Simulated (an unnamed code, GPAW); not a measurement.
# Ballistic transport through a Nb chain with one O atom in line, from relaxation to T(E)

How well does a Nb chain with one O atom in line conduct once its atoms have relaxed, and how much do cheaper levels lose?

Program: GPAW 26.7.0 and the unnamed code. Level of theory: unnamed-code plane waves; relaxation of the junction with the lead ends held, in the first sound run; inputs show where later runs differ. Results are calculated unless marked as measured.

### 1. Set-up

The cell holds 17 atoms: 16 Nb and 1 O. Cell: a = 9.000 Å, b = 9.000 Å, c = 38.489 Å, α = 90.0°, β = 90.0°, γ = 90.0°. Regions: left lead, 8 atoms (8 Nb); channel, 1 atom (1 O); right lead, 8 atoms (8 Nb). Vacuum lies along a and b. The structure is stacked along c, and the current runs across the ab planes.

### 2. Relaxing the atoms

Transmission follows bond lengths closely, so the atoms between the held lead ends are relaxed first, from a slightly shaken start that lets symmetry break.

input.yaml

```yaml
crystal:
  lattice:
    - [9.0, 0.0, 0.0]
    - [0.0, 9.0, 0.0]
    - [0.0, 0.0, 38.4888]
  atoms:
    - { symbol: Nb, position: [0.5, 0.5, 0.0305283615] }
    - { symbol: Nb, position: [0.5, 0.5, 0.0915850845] }
    - { symbol: Nb, position: [0.5, 0.5, 0.1526418075] }
    - { symbol: Nb, position: [0.5, 0.5, 0.2136985305] }
    - { symbol: Nb, position: [0.5, 0.5, 0.2747552535] }
    - { symbol: Nb, position: [0.5, 0.5, 0.3358119765] }
    - { symbol: Nb, position: [0.5036708748, 0.5011281043, 0.39644782] }
    - { symbol: Nb, position: [0.4957991938, 0.4936845958, 0.45793995] }
    - { symbol: O, position: [0.4972981097, 0.4970928135, 0.4998269864] }
    - { symbol: Nb, position: [0.4998271799, 0.4924107239, 0.5427956808] }
    - { symbol: Nb, position: [0.493243848, 0.506198747, 0.6035916174] }
    - { symbol: Nb, position: [0.5, 0.5, 0.6641880235] }
    - { symbol: Nb, position: [0.5, 0.5, 0.7252447465] }
    - { symbol: Nb, position: [0.5, 0.5, 0.7863014695] }
    - { symbol: Nb, position: [0.5, 0.5, 0.8473581925] }
    - { symbol: Nb, position: [0.5, 0.5, 0.9084149155] }
    - { symbol: Nb, position: [0.5, 0.5, 0.9694716385] }
kpoints:
  mp_grid: { grid: [1, 1, 2] }
hamiltonian:
  xc: pbe
scf:
  occupations: { method: fermi_dirac, width: 0.1 }
relax:
  f_tol: 0.03
  max_steps: 80
  constraints: [{ sites: [0, 1, 2, 3, 4, 5, 11, 12, 13, 14, 15, 16] }]
```

Started as:

```bash
$ dft run input.yaml --threads 4 --pin off --max-ram 8192MiB --backend cpu --events-out ev --progress --plain --runs-dir out
```

Numbers of over 12 decimals in the logs are rounded to 6 here.

Output:

```text
Engine: dft, x86_64-unknown-linux-gnu
Pseudopotentials: kind: paw
Pseudopotential: Nb, paw, valence charge 13, recommended cutoff 420 eV (normal), Nb.paw
Pseudopotential: O, paw, valence charge 6, recommended cutoff 420 eV (normal), O.paw
Functional definition: PBE
  parameter kappa = 0.804
  parameter beta = 0.066725
  exchange = pbe_x(kappa = kappa, mu = beta*pi^2/3)
  correlation = pbe_c(beta = beta)
Crystal: 17 atoms, lattice volume = 3117.593 Å³
Basis set: ecut = 420 eV, 60853 PW (Γ), exchange–correlation on 128×128×540 points (8 copies of the dense FFT grid, shifted against one another)
Bands: 129, of which v1, the nominal top of the filled ones, is band 107 counted from 1 (106 counted from 0)
Symmetry: 1 space group operations
Space group: P1 (ITA 1), of the structure as read, at distance tolerance 1.5e-4 Å
k-points: 2
Non-local potential: Nb, projectors of the file, l = 0: 3, l = 1: 2, l = 2: 2, l = 3: 1
Non-local potential: O, projectors of the file, l = 0: 2, l = 1: 2, l = 2: 1
PAW form: soft (Blöchl's): semilocal exchange-correlation on the pseudo side does not see the compensation charge
PAW one-centre angular grid: Nb, 590 points (default); XC on 64 Gauss nodes
PAW one-centre angular grid: O, 110 points (default); XC on 64 Gauss nodes
Initial density: superposition of atomic densities (neutral atoms: chi_scale 0, normalization atom), corrected by the library's trained network
Initial wavefunctions: pseudopotential atomic-orbital guess
Functional: x = pbe(κ = 0.804, μ = 0.219515), c = pbe(β = 0.066725)
SCF iter   1: F=—  HF=-73332.281447 eV  |F-HF|=—  |Δ(HF+E_count)|=         —  Δρ=9.42e-3  dr2=1.79e1  ethr=1.77e-3  ⟨swp⟩=8.0  Hψ=1055  notcnv=0
preconditioner: auto → LDOS  [metal: Δε(μ)=0.045 eV  Ē_g=2.242 eV  σ=0.100 eV  W_gap=0.11  n_scr=288 (ndim 8)  ℏωp=6.1 eV  f_vac=0.691  D(μ)=46.76/eV (n_scr^D=264)  β→1.0]
SCF iter   2: F=—  HF=-73332.093490 eV  |F-HF|=—  |Δ(HF+E_count)|=   1.88e-1  Δρ=6.93e-3  dr2=2.14e0  ethr=1.77e-3  ⟨swp⟩=4.0  Hψ=559  notcnv=0
SCF iter   3: F=—  HF=-73331.791543 eV  |F-HF|=—  |Δ(HF+E_count)|=   3.02e-1  Δρ=2.48e-3  dr2=3.89e-1  ethr=9.98e-4  ⟨swp⟩=3.0  Hψ=560  notcnv=0
SCF iter   4: F=—  HF=-73331.718602 eV  |F-HF|=—  |Δ(HF+E_count)|=   7.29e-2  Δρ=7.03e-4  dr2=2.65e-2  ethr=1.82e-4  ⟨swp⟩=2.0  Hψ=384  notcnv=0
SCF iter   5: F=—  HF=-73331.714742 eV  |F-HF|=—  |Δ(HF+E_count)|=   3.86e-3  Δρ=2.23e-4  dr2=4.42e-3  ethr=1.24e-5  ⟨swp⟩=2.0  Hψ=368  notcnv=0
SCF iter   6: F=—  HF=-73331.716159 eV  |F-HF|=—  |Δ(HF+E_count)|=   1.42e-3  Δρ=1.22e-4  dr2=1.24e-3  ethr=2.07e-6  ⟨swp⟩=2.5  Hψ=375  notcnv=0
SCF iter   7: F=—  HF=-73331.716050 eV  |F-HF|=—  |Δ(HF+E_count)|=   1.09e-4  Δρ=3.16e-5  dr2=8.11e-5  ethr=5.81e-7  ⟨swp⟩=3.0  Hψ=416  notcnv=0
SCF iter   8: F=-73331.716051 eV  HF=-73331.716055 eV  |F-HF|=4.06e-6  |Δ(HF+E_count)|=   4.93e-6  Δρ=1.24e-5  dr2=1.12e-5  ethr=1.05e-8  ⟨swp⟩=6.0  Hψ=925  notcnv=0
SCF 1 converged in 8 iterations: F = -73331.716051 eV  dr2 = 1.12e-5
  greatest PAW one-centre occupation: 0.998 electrons in one spin orbital (limit 2), on the Nb atom at site 7 (counted from 0), in its partial waves of l = 0
relax step   1: F+E_penalty+E_count = -73331.71605105 eV  Δ(F+E_penalty+E_count) = +0.000e0 eV  max|allowed force component| = 1.480e1 eV/Å  Δτ_max = 0.0000 Å  (8 SCF iters, dr2 threshold 2.25e-5 eV, accepted)
Initial density: handed on by an earlier stage of this run
Initial wavefunctions: those handed on with the density
SCF iter   1: F=—  HF=-73334.913475 eV  |F-HF|=—  |Δ(HF+E_count)|=         —  Δρ=7.08e-3  dr2=7.47e0  ethr=3.10e-3  ⟨swp⟩=4.0  Hψ=663  notcnv=0
preconditioner: auto → LDOS  [metal: Δε(μ)=0.080 eV  Ē_g=2.185 eV  σ=0.100 eV  W_gap=0.19  n_scr=288 (ndim 8)  ℏωp=6.1 eV  f_vac=0.687  D(μ)=43.60/eV (n_scr^D=206)  β→1.0]
SCF iter   2: F=—  HF=-73334.575037 eV  |F-HF|=—  |Δ(HF+E_count)|=   3.38e-1  Δρ=2.69e-3  dr2=9.65e-1  ethr=3.10e-3  ⟨swp⟩=2.0  Hψ=301  notcnv=0
SCF iter   3: F=—  HF=-73334.578746 eV  |F-HF|=—  |Δ(HF+E_count)|=   3.71e-3  Δρ=9.01e-4  dr2=5.52e-2  ethr=4.51e-4  ⟨swp⟩=2.0  Hψ=407  notcnv=0
SCF iter   4: F=—  HF=-73334.578391 eV  |F-HF|=—  |Δ(HF+E_count)|=   3.56e-4  Δρ=3.75e-4  dr2=1.27e-2  ethr=2.58e-5  ⟨swp⟩=2.0  Hψ=400  notcnv=0
SCF iter   5: F=—  HF=-73334.577979 eV  |F-HF|=—  |Δ(HF+E_count)|=   4.11e-4  Δρ=1.39e-4  dr2=2.09e-3  ethr=5.95e-6  ⟨swp⟩=2.0  Hψ=358  notcnv=0
SCF iter   6: F=-73334.578056 eV  HF=-73334.578068 eV  |F-HF|=1.16e-5  |Δ(HF+E_count)|=   8.83e-5  Δρ=2.71e-5  dr2=4.46e-5  ethr=4.67e-8  ⟨swp⟩=5.0  Hψ=1070  notcnv=0
SCF 2 converged in 6 iterations: F = -73334.578056 eV  dr2 = 4.46e-5
relax step   2: F+E_penalty+E_count = -73334.57805612 eV  Δ(F+E_penalty+E_count) = -2.862e0 eV  max|allowed force component| = 5.579e0 eV/Å  Δτ_max = 0.1708 Å  (6 SCF iters, dr2 threshold 1.00e-4 eV, accepted)
SCF iter   1: F=—  HF=-73337.244210 eV  |F-HF|=—  |Δ(HF+E_count)|=         —  Δρ=1.34e-2  dr2=4.44e1  ethr=3.10e-3  ⟨swp⟩=5.5  Hψ=789  notcnv=0
preconditioner: auto → LDOS  [metal: Δε(μ)=0.164 eV  Ē_g=2.243 eV  σ=0.100 eV  W_gap=0.39  n_scr=288 (ndim 8)  ℏωp=6.1 eV  f_vac=0.689  D(μ)=36.51/eV (n_scr^D=148)  β→1.0]
SCF iter   2: F=—  HF=-73339.266490 eV  |F-HF|=—  |Δ(HF+E_count)|=    2.02e0  Δρ=2.01e-2  dr2=1.69e2  ethr=3.10e-3  ⟨swp⟩=6.0  Hψ=467  notcnv=0  recentre
SCF iter   3: F=—  HF=-73335.793499 eV  |F-HF|=—  |Δ(HF+E_count)|=    3.47e0  Δρ=6.27e-3  dr2=1.05e1  ethr=3.10e-3  ⟨swp⟩=5.0  Hψ=527  notcnv=0
SCF iter   4: F=—  HF=-73335.499977 eV  |F-HF|=—  |Δ(HF+E_count)|=   2.94e-1  Δρ=1.72e-3  dr2=9.64e-1  ethr=3.10e-3  ⟨swp⟩=1.0  Hψ=298  notcnv=0
SCF iter   5: F=—  HF=-73335.495202 eV  |F-HF|=—  |Δ(HF+E_count)|=   4.78e-3  Δρ=6.96e-4  dr2=3.86e-2  ethr=4.51e-4  ⟨swp⟩=1.0  Hψ=258  notcnv=0
SCF iter   6: F=—  HF=-73335.493537 eV  |F-HF|=—  |Δ(HF+E_count)|=   1.67e-3  Δρ=4.05e-4  dr2=3.17e-2  ethr=1.80e-5  ⟨swp⟩=2.0  Hψ=437  notcnv=0
SCF iter   7: F=—  HF=-73335.493406 eV  |F-HF|=—  |Δ(HF+E_count)|=   1.31e-4  Δρ=1.15e-4  dr2=1.26e-3  ethr=1.48e-5  ⟨swp⟩=1.0  Hψ=258  notcnv=0
SCF iter   8: F=—  HF=-73335.493498 eV  |F-HF|=—  |Δ(HF+E_count)|=   9.22e-5  Δρ=5.35e-5  dr2=8.00e-4  ethr=5.90e-7  ⟨swp⟩=2.5  Hψ=353  notcnv=0
SCF iter   9: F=-73335.493494 eV  HF=-73335.493507 eV  |F-HF|=1.25e-5  |Δ(HF+E_count)|=   8.84e-6  Δρ=1.62e-5  dr2=1.90e-5  ethr=4.67e-8  ⟨swp⟩=4.0  Hψ=892  notcnv=0
SCF 3 converged in 9 iterations: F = -73335.493494 eV  dr2 = 1.90e-5
  greatest PAW one-centre occupation: 0.998 electrons in one spin orbital (limit 2), on the Nb atom at site 11 (counted from 0), in its partial waves of l = 0
relax step   3: F+E_penalty+E_count = -73335.49349427 eV  Δ(F+E_penalty+E_count) = -9.154e-1 eV  max|allowed force component| = 2.302e0 eV/Å  Δτ_max = 0.1963 Å  (9 SCF iters, dr2 threshold 1.00e-4 eV, accepted)
[... from here on, the SCF cycles and remarks between the steps are left out ...]
relax step   4: F+E_penalty+E_count = -73335.90953961 eV  Δ(F+E_penalty+E_count) = -4.160e-1 eV  max|allowed force component| = 6.923e-1 eV/Å  Δτ_max = 0.1944 Å  (7 SCF iters, dr2 threshold 1.00e-4 eV, accepted)
relax step   5: F+E_penalty+E_count = -73336.22240720 eV  Δ(F+E_penalty+E_count) = -3.129e-1 eV  max|allowed force component| = 6.536e-1 eV/Å  Δτ_max = 0.1954 Å  (7 SCF iters, dr2 threshold 4.34e-5 eV, accepted)
relax step   6: F+E_penalty+E_count = -73336.42785091 eV  Δ(F+E_penalty+E_count) = -2.054e-1 eV  max|allowed force component| = 8.411e-1 eV/Å  Δτ_max = 0.2000 Å  (8 SCF iters, dr2 threshold 3.86e-5 eV, accepted)
relax step   7: F+E_penalty+E_count = -73336.61490632 eV  Δ(F+E_penalty+E_count) = -1.871e-1 eV  max|allowed force component| = 1.018e0 eV/Å  Δτ_max = 0.1959 Å  (8 SCF iters, dr2 threshold 1.00e-4 eV, accepted)
relax step   8: F+E_penalty+E_count = -73336.83477789 eV  Δ(F+E_penalty+E_count) = -2.199e-1 eV  max|allowed force component| = 1.035e0 eV/Å  Δτ_max = 0.1951 Å  (8 SCF iters, dr2 threshold 1.00e-4 eV, accepted)
relax step   9: F+E_penalty+E_count = -73337.04447069 eV  Δ(F+E_penalty+E_count) = -2.097e-1 eV  max|allowed force component| = 1.030e0 eV/Å  Δτ_max = 0.1956 Å  (8 SCF iters, dr2 threshold 1.00e-4 eV, accepted)
relax step  10: F+E_penalty+E_count = -73337.21573978 eV  Δ(F+E_penalty+E_count) = -1.713e-1 eV  max|allowed force component| = 1.081e0 eV/Å  Δτ_max = 0.1945 Å  (8 SCF iters, dr2 threshold 1.00e-4 eV, accepted)
relax step  11: F+E_penalty+E_count = -73337.38644495 eV  Δ(F+E_penalty+E_count) = -1.707e-1 eV  max|allowed force component| = 8.122e-1 eV/Å  Δτ_max = 0.1999 Å  (8 SCF iters, dr2 threshold 1.00e-4 eV, accepted)
relax step  12: F+E_penalty+E_count = -73337.50580902 eV  Δ(F+E_penalty+E_count) = -1.194e-1 eV  max|allowed force component| = 6.223e-1 eV/Å  Δτ_max = 0.1942 Å  (8 SCF iters, dr2 threshold 1.00e-4 eV, accepted)
relax step  13: F+E_penalty+E_count = -73337.58506504 eV  Δ(F+E_penalty+E_count) = -7.926e-2 eV  max|allowed force component| = 3.714e-1 eV/Å  Δτ_max = 0.2000 Å  (8 SCF iters, dr2 threshold 1.00e-4 eV, accepted)
relax step  14: F+E_penalty+E_count = -73337.60862908 eV  Δ(F+E_penalty+E_count) = -2.356e-2 eV  max|allowed force component| = 3.968e-1 eV/Å  Δτ_max = 0.1983 Å  (8 SCF iters, dr2 threshold 4.91e-5 eV, accepted)
relax step  15: F+E_penalty+E_count = -73337.61151913 eV  Δ(F+E_penalty+E_count) = -2.890e-3 eV  max|allowed force component| = 2.112e-1 eV/Å  Δτ_max = 0.1961 Å  (9 SCF iters, dr2 threshold 5.61e-5 eV, accepted)
relax step  16: F+E_penalty+E_count = -73337.62438957 eV  Δ(F+E_penalty+E_count) = -1.287e-2 eV  max|allowed force component| = 1.063e-1 eV/Å  Δτ_max = 0.1177 Å  (9 SCF iters, dr2 threshold 1.26e-5 eV, accepted)
relax step  17: F+E_penalty+E_count = -73337.62562761 eV  Δ(F+E_penalty+E_count) = -1.238e-3 eV  max|allowed force component| = 4.354e-2 eV/Å  Δτ_max = 0.0408 Å  (8 SCF iters, dr2 threshold 2.87e-6 eV, accepted)
relax step  18: F+E_penalty+E_count = -73337.62637677 eV  Δ(F+E_penalty+E_count) = -7.492e-4 eV  max|allowed force component| = 1.779e-2 eV/Å  Δτ_max = 0.0342 Å  (10 SCF iters, accepted)
SCF iter   1: F=—  HF=-73337.631252 eV  |F-HF|=—  |Δ(HF+E_count)|=         —  Δρ=9.14e-4  dr2=5.49e-2  ethr=2.76e-4  ⟨swp⟩=3.0  Hψ=556  notcnv=0
preconditioner: auto → LDOS  [metal: Δε(μ)=0.077 eV  Ē_g=2.045 eV  σ=0.100 eV  W_gap=0.19  n_scr=288 (ndim 8)  ℏωp=6.1 eV  f_vac=0.685  D(μ)=47.04/eV (n_scr^D=264)  β→1.0]
SCF iter   2: F=—  HF=-73337.627860 eV  |F-HF|=—  |Δ(HF+E_count)|=   3.39e-3  Δρ=5.99e-4  dr2=2.84e-2  ethr=2.57e-5  ⟨swp⟩=2.0  Hψ=480  notcnv=0
SCF iter   3: F=—  HF=-73337.626105 eV  |F-HF|=—  |Δ(HF+E_count)|=   1.76e-3  Δρ=2.74e-4  dr2=7.16e-3  ethr=1.33e-5  ⟨swp⟩=2.0  Hψ=354  notcnv=0
SCF iter   4: F=—  HF=-73337.625797 eV  |F-HF|=—  |Δ(HF+E_count)|=   3.08e-4  Δρ=1.42e-4  dr2=1.89e-3  ethr=3.35e-6  ⟨swp⟩=2.0  Hψ=304  notcnv=0
SCF iter   5: F=—  HF=-73337.625711 eV  |F-HF|=—  |Δ(HF+E_count)|=   8.59e-5  Δρ=7.50e-5  dr2=4.62e-4  ethr=8.83e-7  ⟨swp⟩=2.0  Hψ=318  notcnv=0
SCF iter   6: F=—  HF=-73337.625689 eV  |F-HF|=—  |Δ(HF+E_count)|=   2.17e-5  Δρ=3.15e-5  dr2=8.86e-5  ethr=2.16e-7  ⟨swp⟩=2.0  Hψ=362  notcnv=0
SCF iter   7: F=—  HF=-73337.626523 eV  |F-HF|=—  |Δ(HF+E_count)|=   8.34e-4  Δρ=8.88e-6  dr2=4.79e-6  ethr=4.14e-8  ⟨swp⟩=2.5  Hψ=343  notcnv=0
SCF iter   8: F=—  HF=-73337.626524 eV  |F-HF|=—  |Δ(HF+E_count)|=   1.17e-6  Δρ=3.71e-6  dr2=9.42e-7  ethr=2.24e-9  ⟨swp⟩=3.5  Hψ=562  notcnv=0
SCF iter   9: F=-73337.626524 eV  HF=-73337.626524 eV  |F-HF|=4.99e-9  |Δ(HF+E_count)|=   1.14e-7  Δρ=1.15e-6  dr2=7.27e-8  ethr=4.67e-11  ⟨swp⟩=4.5  Hψ=1057  notcnv=0
SCF 19 converged in 9 iterations: F = -73337.626524 eV  dr2 = 7.27e-8
relax step  19: F+E_penalty+E_count = -73337.62652430 eV  Δ(F+E_penalty+E_count) = -1.475e-4 eV  max|allowed force component| = 2.469e-2 eV/Å  Δτ_max = 0.0359 Å  (9 SCF iters, accepted)
SCF converged after 9 iterations
Free energy (F): -73337.626524 eV
Harris-Foulkes:  -73337.626524 eV  (|F-HF|=4.99e-9)
Internal energy: -73336.116611 eV  (E = F + TS)
E sigma→0 (E₀):  -73336.871568 eV
Entropy (-TS):   -1.509913 eV (-88.818 meV/atom)
Fermi energy:    -1.854755 eV
--- Per-component energies (eV) ---
  E_band       = -5263.516792
  E_kinetic    = 6468.676504
  E_local      = -48778.176025  (includes V_loc(G=0)·N_el)
  E_nonlocal   = 2048.666424
  E_hartree    = 20098.894416
  E_xc         = -2818.613030
  E_vxc        = -3414.731062  (∫ρ·V_xc dr)
  E_paw        = -49356.326326  (= ΣΔE_a)
  E_vpaw       = -1785.736588  (= ΣTr[D̂ρ^β])
  E_aug_tail   = 0.002523  (compensation charges beyond the density's cutoff)
  E_ewald      = -999.241095
  E_smearing   = -1.509913  (= −TS)
  E_closure    = 0.000000  (closes the sum)
  Σ components = -73337.626524   (vs F -73337.626524, Δ=0.00e0)
--- Forces (eV/Å), atoms counted from 1 ---
  atom   1  Nb     0.00342853    -0.00816524     0.25584148
  atom   2  Nb    -0.01375723     0.02380940    -0.57699364
  atom   3  Nb     0.02576905    -0.04104680     1.05491109
  atom   4  Nb    -0.02875593     0.04432443    -1.94194574
  atom   5  Nb     0.02425672    -0.03592836     4.06750867
  atom   6  Nb    -0.04706305     0.07466199    -2.45439674
  atom   7  Nb     0.00028633    -0.00325760     0.01501752
  atom   8  Nb    -0.00263831     0.00027478    -0.01075708
  atom   9  O      0.00047656    -0.00488332    -0.00446005
  atom  10  Nb    -0.01029772     0.01697338     0.00671144
  atom  11  Nb     0.00671288    -0.02468686    -0.00110988
  atom  12  Nb     0.23573579    -0.32275265    -0.61452750
  atom  13  Nb    -0.16790047     0.24214031     0.30633480
  atom  14  Nb    -0.02184970     0.03153587    -0.00037343
  atom  15  Nb     0.00310859    -0.00540041    -0.02396603
  atom  16  Nb    -0.01537518     0.02179880     0.00943935
  atom  17  Nb     0.00785318    -0.00936656    -0.08721328
  max |Σ_I F_I| component: 3.12e-5 eV/Å
--- Relaxed structure (19 steps of the walk, 19 accepted, 0 SCFs on fresh bases) ---
  F+E_penalty+E_count = -73337.62652430 eV   max|allowed force component| = 2.469e-2 eV/Å
  atoms:
    - { symbol: Nb, position: [0.5, 0.5, 0.030528] }
    - { symbol: Nb, position: [0.5, 0.5, 0.0915850845] }
    - { symbol: Nb, position: [0.5, 0.5, 0.1526418075] }
    - { symbol: Nb, position: [0.5, 0.5, 0.213699] }
    - { symbol: Nb, position: [0.5, 0.5, 0.2747552535] }
    - { symbol: Nb, position: [0.5, 0.5, 0.3358119765] }
    - { symbol: Nb, position: [0.482290, 0.528746, 0.431701] }
    - { symbol: Nb, position: [0.471453, 0.545411, 0.484142] }
    - { symbol: O, position: [0.464385, 0.556580, 0.540322] }
    - { symbol: Nb, position: [0.510235, 0.493663, 0.584930] }
    - { symbol: Nb, position: [0.391098, 0.656117, 0.624308] }
    - { symbol: Nb, position: [0.5, 0.5, 0.6641880235] }
    - { symbol: Nb, position: [0.5, 0.5, 0.7252447465] }
    - { symbol: Nb, position: [0.5, 0.5, 0.786301] }
    - { symbol: Nb, position: [0.5, 0.5, 0.847358] }
    - { symbol: Nb, position: [0.5, 0.5, 0.908415] }
    - { symbol: Nb, position: [0.5, 0.5, 0.969472] }
```

Wall time 2.7 min (4 threads of Intel Xeon 6975P-C (Granite Rapids), shared host); peak memory 4.1 GiB.

The steps of the relaxation:

| step | energy less that of the first step (eV) | largest force component (eV/Å) |
| --- | --- | --- |
| 1 | 0.0000 | 14.8011 |
| 2 | -2.8620 | 5.5788 |
| 3 | -3.7774 | 2.3019 |
| 4 | -4.1935 | 0.6923 |
| 5 | -4.5064 | 0.6535 |
| 6 | -4.7118 | 0.8411 |
| 7 | -4.8989 | 1.0184 |
| 8 | -5.1187 | 1.0347 |
| 9 | -5.3284 | 1.0303 |
| 10 | -5.4997 | 1.0807 |
| 11 | -5.6704 | 0.8122 |
| 12 | -5.7898 | 0.6223 |
| 13 | -5.8690 | 0.3714 |
| 14 | -5.8926 | 0.3968 |
| 15 | -5.8955 | 0.2112 |
| 16 | -5.9083 | 0.1063 |
| 17 | -5.9096 | 0.0435 |
| 18 | -5.9103 | 0.0178 |
| 19 | -5.9105 | 0.0247 |

The atoms that moved most (Å):

| atom | dx | dy | dz | length |
| --- | --- | --- | --- | --- |
| Nb11 | -0.919 | 1.349 | 0.797 | 1.817 |
| O9 | -0.296 | 0.535 | 1.559 | 1.674 |
| Nb10 | 0.094 | 0.011 | 1.622 | 1.624 |
| Nb7 | -0.192 | 0.249 | 1.357 | 1.393 |
| Nb8 | -0.219 | 0.466 | 1.008 | 1.132 |

This step gave:

* free energy: -73337.6265 eV
* smearing term TS: 1.510 eV
* symmetry operations: 1

The relaxation lowered the energy of the cell by 5.91 eV.

(Continued in part 2 of 4.)

[Logs are printed without paths, hosts, clocks, repeated set-up lines and the standing remarks that a program may print on its own settings, such as how far it seeks lower states.]

[Hosts, paths, dates, database ids (printed as entryN), source tags and the programs' standing remarks are cut or masked in the printed files.]
